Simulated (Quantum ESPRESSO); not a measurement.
# BH3 (Pm-3m): what a setting does to the phonons, part 3 of 5

Aim: how the phonons of BH3 (Pm-3m) move with one setting, and at what cost.

Quantum ESPRESSO 7.5; DFT LDA, scalar-relativistic, plane waves, GBRV ultrasoft pseudopotentials.

So far. Step 5 (Linear response at Γ): The acoustic modes at Γ come out as far as 12.6 cm⁻¹ from zero, where they should vanish, a sizeable error of basis and grid. Step 6 (Zone-centre analysis): The rule moves no optical mode by more than 0.2 cm⁻¹. The relaxed cell has a = 2.786 Å (conventional setting).

The structure was built from a prototype and need not be the compound's stable phase.

### 11. Self-consistent run for the response, degauss 0.01 Ry

Contents of scf.in:

```
&CONTROL
  calculation = 'scf'
  prefix      = 'x'
  outdir      = './tmp'
  pseudo_dir  = './pseudo'
  tprnfor     = .true.
  tstress     = .true.
/
&SYSTEM
  ibrav       = 0
  nat         = 4
  ntyp        = 2
  ecutwfc     = 40.0
  ecutrho     = 240.0
  occupations = 'smearing'
  smearing    = 'mv'
  degauss     = 0.01
/
&ELECTRONS
  conv_thr         = 1.0d-12
  mixing_beta      = 0.7
  electron_maxstep = 100
/
ATOMIC_SPECIES
 B      10.8100  B.upf
 H       1.0080  H.upf
CELL_PARAMETERS angstrom
     2.786345751    0.000000000    0.000000000
     0.000000000    2.786345751    0.000000000
     0.000000000    0.000000000    2.786345751
ATOMIC_POSITIONS crystal
 B      0.000000000   0.000000000   0.000000000
 H      0.500000000   0.000000000   0.000000000
 H      0.000000000   0.500000000   0.000000000
 H      0.000000000   0.000000000   0.500000000
K_POINTS automatic
 12 12 12 0 0 0
```

Command:

```sh
$ OMP_NUM_THREADS=1 mpirun -n 4 pw.x -nk 4 -in scf.in > scf.out
```

The program printed:

```text
[banners, grids, parts of the stress and lines that vanish by symmetry left out]
[banner, memory and clock lines left out]
Program PWSCF v.7.5

[...]
kinetic-energy cutoff     =      40.0000  Ry
     charge density cutoff     =     240.0000  Ry
     scf convergence threshold =      1.0E-12
[...]
Exchange-correlation=  SLA  PZ   NOGX NOGC
                           (   1   1   0   0   0   0   0)
[...]
48 Sym. Ops., with inversion, found
[...]
number of k points=    84  Marzari-Vanderbilt smearing, width (Ry)=  0.0100
[...]
End of self-consistent calculation
[...]
the Fermi energy is     3.3894 ev
!    total energy              =      -9.70792810 Ry
[...]
convergence has been achieved in   8 iterations
[...]
atom    1 type  1   force =     0.00000000    0.00000000    0.00000000
     atom    2 type  2   force =     0.00000000    0.00000000    0.00000000
     atom    3 type  2   force =     0.00000000    0.00000000    0.00000000
     atom    4 type  2   force =     0.00000000    0.00000000    0.00000000
     Total force =     0.000000     Total SCF correction =     0.000000
[...]
total   stress  (Ry/bohr**3)                   (kbar)     P=       -3.61
[...]
XML data file, charge density, pseudopotentials, collected wavefunctions
```

Run time: 2 s. Hardware: 4 MPI ranks of Arm Neoverse V1, shared host.

### 12. Linear response at Γ, degauss 0.01 Ry

It starts from a fresh copy of the ground state of step 11.

Contents of ph.in:

```
phonons
&INPUTPH
  prefix       = 'x'
  outdir       = './tmp'
  fildyn       = 's.dyn'
  tr2_ph       = 1.0d-18
  alpha_mix(1) = 0.4
  nmix_ph      = 8
/
0.000000000000 0.000000000000 0.000000000000
```

Command:

```sh
$ OMP_NUM_THREADS=1 mpirun -n 4 ph.x -nk 4 -in ph.in > ph.out
```

The program printed:

```text
[banners, grids, parts of the stress and lines that vanish by symmetry left out]
[banner, memory and clock lines left out]
Program PHONON v.7.5

[...]
Exchange-correlation= PZ
                           (   1   1   0   0   0   0   0)
[...]
kinetic-energy cut-off    =      40.0000  Ry
     charge density cut-off    =     240.0000  Ry
     convergence threshold     =      1.0E-18
[...]
Exchange-correlation= PZ
                           (   1   1   0   0   0   0   0)
[...]
q = (   0.0000000   0.0000000   0.0000000 )
     49 Sym.Ops. (with q -> -q+G )
     G cutoff =  168.5463  (   9093 G-vectors)     FFT grid: ( 25, 25, 25)
     G cutoff =  112.3642  (   4945 G-vectors)  smooth grid: ( 24, 24, 24)
     number of k points=    84  Marzari-Vanderbilt smearing, width (Ry)=  0.0100
[...]
Mode symmetry, O_h (m-3m)  point group:
[...]
Representation #   1 modes #   1   2   3
[...]
End of self-consistent calculation
[...]
End of self-consistent calculation
     Convergence has been achieved
[...]
q = (    0.000000000   0.000000000   0.000000000 )
[...]
freq (    1) =      -0.376945 [THz] =     -12.573543 [cm-1]
     freq (    2) =      -0.376945 [THz] =     -12.573543 [cm-1]
     freq (    3) =      -0.376945 [THz] =     -12.573543 [cm-1]
     freq (    4) =      11.063486 [THz] =     369.038159 [cm-1]
     freq (    5) =      11.063486 [THz] =     369.038159 [cm-1]
     freq (    6) =      11.063486 [THz] =     369.038159 [cm-1]
     freq (    7) =      18.769527 [THz] =     626.084035 [cm-1]
     freq (    8) =      18.769527 [THz] =     626.084035 [cm-1]
     freq (    9) =      18.769527 [THz] =     626.084035 [cm-1]
     freq (   10) =      48.292836 [THz] =    1610.875604 [cm-1]
     freq (   11) =      48.292836 [THz] =    1610.875604 [cm-1]
     freq (   12) =      48.292836 [THz] =    1610.875604 [cm-1]
[...]
Mode symmetry, O_h (m-3m)  point group:
     freq (   1-   3) =        -12.6  [cm-1]   --> T_1u G_15  G_4- I
     freq (   4-   6) =        369.0  [cm-1]   --> T_1u G_15  G_4- I
     freq (   7-   9) =        626.1  [cm-1]   --> T_2u G_25  G_5-
     freq (  10-  12) =       1610.9  [cm-1]   --> T_1u G_15  G_4- I
```

The job ended after 21 s (4 MPI ranks).

The highest optical mode lies at 1610.9 cm⁻¹, -0.3 from the run before, and the lowest at 369.0 cm⁻¹.

### 13. Ground state, degauss 0.02 Ry

Changes to scf.in since step 11:

```diff
@@ -16,3 +16,3 @@
   smearing    = 'mv'
-  degauss     = 0.01
+  degauss     = 0.02
 /
```

Command:

```sh
$ OMP_NUM_THREADS=1 mpirun -n 4 pw.x -nk 4 -in scf.in > scf.out
```

The program printed:

```text
[banners, grids, parts of the stress and lines that vanish by symmetry left out]
[banner, memory and clock lines left out]
Program PWSCF v.7.5

[...]
kinetic-energy cutoff     =      40.0000  Ry
     charge density cutoff     =     240.0000  Ry
     scf convergence threshold =      1.0E-12
[...]
Exchange-correlation=  SLA  PZ   NOGX NOGC
                           (   1   1   0   0   0   0   0)
[...]
48 Sym. Ops., with inversion, found
[...]
number of k points=    84  Marzari-Vanderbilt smearing, width (Ry)=  0.0200
[...]
End of self-consistent calculation
[...]
the Fermi energy is     3.3989 ev
!    total energy              =      -9.70797350 Ry
[...]
convergence has been achieved in   8 iterations
[...]
atom    1 type  1   force =     0.00000000    0.00000000    0.00000000
     atom    2 type  2   force =     0.00000000    0.00000000    0.00000000
     atom    3 type  2   force =     0.00000000    0.00000000    0.00000000
     atom    4 type  2   force =     0.00000000    0.00000000    0.00000000
     Total force =     0.000000     Total SCF correction =     0.000000
[...]
total   stress  (Ry/bohr**3)                   (kbar)     P=       -2.16
[...]
XML data file, charge density, pseudopotentials, collected wavefunctions
```

The job ended after 2 s (4 MPI ranks).

### 14. Linear response at Γ, degauss 0.02 Ry

It starts from a fresh copy of the ground state of step 13.

ph.in is that of step 12.

Command:

```sh
$ OMP_NUM_THREADS=1 mpirun -n 4 ph.x -nk 4 -in ph.in > ph.out
```

The program printed:

```text
[banners, grids, parts of the stress and lines that vanish by symmetry left out]
[banner, memory and clock lines left out]
Program PHONON v.7.5

[...]
Exchange-correlation= PZ
                           (   1   1   0   0   0   0   0)
[...]
kinetic-energy cut-off    =      40.0000  Ry
     charge density cut-off    =     240.0000  Ry
     convergence threshold     =      1.0E-18
[...]
Exchange-correlation= PZ
                           (   1   1   0   0   0   0   0)
[...]
q = (   0.0000000   0.0000000   0.0000000 )
     49 Sym.Ops. (with q -> -q+G )
     G cutoff =  168.5463  (   9093 G-vectors)     FFT grid: ( 25, 25, 25)
     G cutoff =  112.3642  (   4945 G-vectors)  smooth grid: ( 24, 24, 24)
     number of k points=    84  Marzari-Vanderbilt smearing, width (Ry)=  0.0200
[...]
Mode symmetry, O_h (m-3m)  point group:
[...]
Representation #   1 modes #   1   2   3
[...]
End of self-consistent calculation
[...]
End of self-consistent calculation
     Convergence has been achieved
[...]
q = (    0.000000000   0.000000000   0.000000000 )
[...]
freq (    1) =      -0.376800 [THz] =     -12.568692 [cm-1]
     freq (    2) =      -0.376800 [THz] =     -12.568692 [cm-1]
     freq (    3) =      -0.376800 [THz] =     -12.568692 [cm-1]
     freq (    4) =      11.630831 [THz] =     387.962767 [cm-1]
     freq (    5) =      11.630831 [THz] =     387.962767 [cm-1]
     freq (    6) =      11.630831 [THz] =     387.962767 [cm-1]
     freq (    7) =      18.635899 [THz] =     621.626673 [cm-1]
     freq (    8) =      18.635899 [THz] =     621.626673 [cm-1]
     freq (    9) =      18.635899 [THz] =     621.626673 [cm-1]
     freq (   10) =      48.422958 [THz] =    1615.216015 [cm-1]
     freq (   11) =      48.422958 [THz] =    1615.216015 [cm-1]
     freq (   12) =      48.422958 [THz] =    1615.216015 [cm-1]
[...]
Mode symmetry, O_h (m-3m)  point group:
     freq (   1-   3) =        -12.6  [cm-1]   --> T_1u G_15  G_4- I
     freq (   4-   6) =        388.0  [cm-1]   --> T_1u G_15  G_4- I
     freq (   7-   9) =        621.6  [cm-1]   --> T_2u G_25  G_5-
     freq (  10-  12) =       1615.2  [cm-1]   --> T_1u G_15  G_4- I
```

Wall time 22 s (4 MPI ranks); 86 s of CPU time.

The highest optical mode lies at 1615.2 cm⁻¹, +4.3 from the run before, and the lowest at 388.0 cm⁻¹.

### 15. Self-consistent run for the response, degauss 0.04 Ry

Changes to scf.in since step 13:

```diff
@@ -16,3 +16,3 @@
   smearing    = 'mv'
-  degauss     = 0.02
+  degauss     = 0.04
 /
```

Command:

```sh
$ OMP_NUM_THREADS=1 mpirun -n 4 pw.x -nk 4 -in scf.in > scf.out
```

The program printed:

```text
[banners, grids, parts of the stress and lines that vanish by symmetry left out]
[banner, memory and clock lines left out]
Program PWSCF v.7.5

[...]
kinetic-energy cutoff     =      40.0000  Ry
     charge density cutoff     =     240.0000  Ry
     scf convergence threshold =      1.0E-12
[...]
Exchange-correlation=  SLA  PZ   NOGX NOGC
                           (   1   1   0   0   0   0   0)
[...]
48 Sym. Ops., with inversion, found
[...]
number of k points=    84  Marzari-Vanderbilt smearing, width (Ry)=  0.0400
[...]
End of self-consistent calculation
[...]
the Fermi energy is     3.3628 ev
!    total energy              =      -9.70818519 Ry
[...]
convergence has been achieved in   8 iterations
[...]
atom    1 type  1   force =     0.00000000    0.00000000    0.00000000
     atom    2 type  2   force =     0.00000000    0.00000000    0.00000000
     atom    3 type  2   force =     0.00000000    0.00000000    0.00000000
     atom    4 type  2   force =     0.00000000    0.00000000    0.00000000
     Total force =     0.000000     Total SCF correction =     0.000000
[...]
total   stress  (Ry/bohr**3)                   (kbar)     P=        0.72
[...]
XML data file, charge density, pseudopotentials, collected wavefunctions
```

Elapsed: 2 s, on 4 MPI ranks.

### 16. Linear response at Γ, degauss 0.04 Ry

It starts from a fresh copy of the ground state of step 15.

ph.in is that of step 14.

Command:

```sh
$ OMP_NUM_THREADS=1 mpirun -n 4 ph.x -nk 4 -in ph.in > ph.out
```

The program printed:

```text
[banners, grids, parts of the stress and lines that vanish by symmetry left out]
[banner, memory and clock lines left out]
Program PHONON v.7.5

[...]
Exchange-correlation= PZ
                           (   1   1   0   0   0   0   0)
[...]
kinetic-energy cut-off    =      40.0000  Ry
     charge density cut-off    =     240.0000  Ry
     convergence threshold     =      1.0E-18
[...]
Exchange-correlation= PZ
                           (   1   1   0   0   0   0   0)
[...]
q = (   0.0000000   0.0000000   0.0000000 )
     49 Sym.Ops. (with q -> -q+G )
     G cutoff =  168.5463  (   9093 G-vectors)     FFT grid: ( 25, 25, 25)
     G cutoff =  112.3642  (   4945 G-vectors)  smooth grid: ( 24, 24, 24)
     number of k points=    84  Marzari-Vanderbilt smearing, width (Ry)=  0.0400
[...]
Mode symmetry, O_h (m-3m)  point group:
[...]
Representation #   1 modes #   1   2   3
[...]
End of self-consistent calculation
[...]
End of self-consistent calculation
     Convergence has been achieved
[...]
q = (    0.000000000   0.000000000   0.000000000 )
[...]
freq (    1) =      -0.376347 [THz] =     -12.553588 [cm-1]
     freq (    2) =      -0.376347 [THz] =     -12.553588 [cm-1]
     freq (    3) =      -0.376347 [THz] =     -12.553588 [cm-1]
     freq (    4) =      12.678211 [THz] =     422.899585 [cm-1]
     freq (    5) =      12.678211 [THz] =     422.899585 [cm-1]
     freq (    6) =      12.678211 [THz] =     422.899585 [cm-1]
     freq (    7) =      18.463618 [THz] =     615.879993 [cm-1]
     freq (    8) =      18.463618 [THz] =     615.879993 [cm-1]
     freq (    9) =      18.463618 [THz] =     615.879993 [cm-1]
     freq (   10) =      48.688448 [THz] =    1624.071819 [cm-1]
     freq (   11) =      48.688448 [THz] =    1624.071819 [cm-1]
     freq (   12) =      48.688448 [THz] =    1624.071819 [cm-1]
[...]
Mode symmetry, O_h (m-3m)  point group:
     freq (   1-   3) =        -12.6  [cm-1]   --> T_1u G_15  G_4- I
     freq (   4-   6) =        422.9  [cm-1]   --> T_1u G_15  G_4- I
     freq (   7-   9) =        615.9  [cm-1]   --> T_2u G_25  G_5-
     freq (  10-  12) =       1624.1  [cm-1]   --> T_1u G_15  G_4- I
```

Elapsed: 22 s, on 4 MPI ranks; 86 s of CPU time.

### 17. Ground state, degauss 0.08 Ry

Changes to scf.in since step 15:

```diff
@@ -16,3 +16,3 @@
   smearing    = 'mv'
-  degauss     = 0.04
+  degauss     = 0.08
 /
```

Command:

```sh
$ OMP_NUM_THREADS=1 mpirun -n 4 pw.x -nk 4 -in scf.in > scf.out
```

The program printed:

```text
[banners, grids, parts of the stress and lines that vanish by symmetry left out]
[banner, memory and clock lines left out]
Program PWSCF v.7.5

[...]
kinetic-energy cutoff     =      40.0000  Ry
     charge density cutoff     =     240.0000  Ry
     scf convergence threshold =      1.0E-12
[...]
Exchange-correlation=  SLA  PZ   NOGX NOGC
                           (   1   1   0   0   0   0   0)
[...]
48 Sym. Ops., with inversion, found
[...]
number of k points=    84  Marzari-Vanderbilt smearing, width (Ry)=  0.0800
[...]
End of self-consistent calculation
[...]
the Fermi energy is     3.2845 ev
!    total energy              =      -9.70862544 Ry
[...]
convergence has been achieved in   8 iterations
[...]
atom    1 type  1   force =     0.00000000    0.00000000    0.00000000
     atom    2 type  2   force =     0.00000000    0.00000000    0.00000000
     atom    3 type  2   force =     0.00000000    0.00000000    0.00000000
     atom    4 type  2   force =     0.00000000    0.00000000    0.00000000
     Total force =     0.000000     Total SCF correction =     0.000000
[...]
total   stress  (Ry/bohr**3)                   (kbar)     P=       -1.00
[...]
XML data file, charge density, pseudopotentials, collected wavefunctions
```

The job ended after 2 s (4 MPI ranks).

### 18. Zone-centre response, degauss 0.08 Ry

It starts from a fresh copy of the ground state of step 17.

ph.in is that of step 16.

Command:

```sh
$ OMP_NUM_THREADS=1 mpirun -n 4 ph.x -nk 4 -in ph.in > ph.out
```

The program printed:

```text
[banners, grids, parts of the stress and lines that vanish by symmetry left out]
[banner, memory and clock lines left out]
Program PHONON v.7.5

[...]
Exchange-correlation= PZ
                           (   1   1   0   0   0   0   0)
[...]
kinetic-energy cut-off    =      40.0000  Ry
     charge density cut-off    =     240.0000  Ry
     convergence threshold     =      1.0E-18
[...]
Exchange-correlation= PZ
                           (   1   1   0   0   0   0   0)
[...]
q = (   0.0000000   0.0000000   0.0000000 )
     49 Sym.Ops. (with q -> -q+G )
     G cutoff =  168.5463  (   9093 G-vectors)     FFT grid: ( 25, 25, 25)
     G cutoff =  112.3642  (   4945 G-vectors)  smooth grid: ( 24, 24, 24)
     number of k points=    84  Marzari-Vanderbilt smearing, width (Ry)=  0.0800
[...]
Mode symmetry, O_h (m-3m)  point group:
[...]
Representation #   1 modes #   1   2   3
[...]
End of self-consistent calculation
[...]
End of self-consistent calculation
     Convergence has been achieved
[...]
q = (    0.000000000   0.000000000   0.000000000 )
[...]
freq (    1) =      -0.375562 [THz] =     -12.527388 [cm-1]
     freq (    2) =      -0.375562 [THz] =     -12.527388 [cm-1]
     freq (    3) =      -0.375562 [THz] =     -12.527388 [cm-1]
     freq (    4) =      13.384478 [THz] =     446.458139 [cm-1]
     freq (    5) =      13.384478 [THz] =     446.458139 [cm-1]
     freq (    6) =      13.384478 [THz] =     446.458139 [cm-1]
     freq (    7) =      18.387236 [THz] =     613.332170 [cm-1]
     freq (    8) =      18.387236 [THz] =     613.332170 [cm-1]
     freq (    9) =      18.387236 [THz] =     613.332170 [cm-1]
     freq (   10) =      48.734981 [THz] =    1625.623987 [cm-1]
     freq (   11) =      48.734981 [THz] =    1625.623987 [cm-1]
     freq (   12) =      48.734981 [THz] =    1625.623987 [cm-1]
[...]
Mode symmetry, O_h (m-3m)  point group:
     freq (   1-   3) =        -12.5  [cm-1]   --> T_1u G_15  G_4- I
     freq (   4-   6) =        446.5  [cm-1]   --> T_1u G_15  G_4- I
     freq (   7-   9) =        613.3  [cm-1]   --> T_2u G_25  G_5-
     freq (  10-  12) =       1625.6  [cm-1]   --> T_1u G_15  G_4- I
```

Wall time 23 s (4 MPI ranks).

### 19. The series together: degauss

No sum rule. Series, by row:

```
degauss (Ry)  mode 1 (cm⁻¹)  mode 2 (cm⁻¹)  mode 3 (cm⁻¹)  mode 4 (cm⁻¹)  mode 5 (cm⁻¹)  mode 6 (cm⁻¹)  mode 7 (cm⁻¹)  mode 8 (cm⁻¹)  mode 9 (cm⁻¹)  mode 10 (cm⁻¹)  mode 11 (cm⁻¹)  mode 12 (cm⁻¹)  pressure (GPa)  CPU time (s)
       0.003         -12.57         -12.57         -12.57          369.2          369.2          369.2          631.3          631.3          631.3            1611            1611            1611           -0.36          89.7
       0.006         -12.57         -12.57         -12.57          370.5          370.5          370.5          627.5          627.5          627.5            1611            1611            1611           -0.36          90.7
        0.01         -12.57         -12.57         -12.57            369            369            369          626.1          626.1          626.1            1611            1611            1611           -0.36          91.9
        0.02         -12.57         -12.57         -12.57            388            388            388          621.6          621.6          621.6            1615            1615            1615           -0.22          93.9
        0.04         -12.55         -12.55         -12.55          422.9          422.9          422.9          615.9          615.9          615.9            1624            1624            1624            0.07          93.9
        0.08         -12.53         -12.53         -12.53          446.5          446.5          446.5          613.3          613.3          613.3            1626            1626            1626            -0.1          97.7
```

Shifts of the modes along the series. Table of frequency less that of the narrowest smearing by degauss:

```
degauss (Ry)  optical mode 1 (cm⁻¹)  optical mode 4 (cm⁻¹)  optical mode 7 (cm⁻¹)
      0.0030                      0                      0                      0
      0.0060                   1.31                  -3.76                   0.26
      0.0100                  -0.19                   -5.2                  -0.02
      0.0200                   18.7                  -9.65                   4.32
      0.0400                   53.7                  -15.4                   13.2
      0.0800                   77.2                  -17.9                   14.7
```

The loosest runs are far off; in its optical modes the run next to the reference lies 3.76 cm⁻¹ from it.

[end of part 3 of 5]

[Host names and launcher messages were left out of these logs when they were recorded.]

[Logs are printed without paths, hosts, clocks, repeated set-up lines and the standing remarks that a program may print on its own settings, such as how far it seeks lower states.]

[Hosts, paths, dates, database ids (printed as entryN), source tags and the programs' standing remarks are cut or masked in the printed files.]
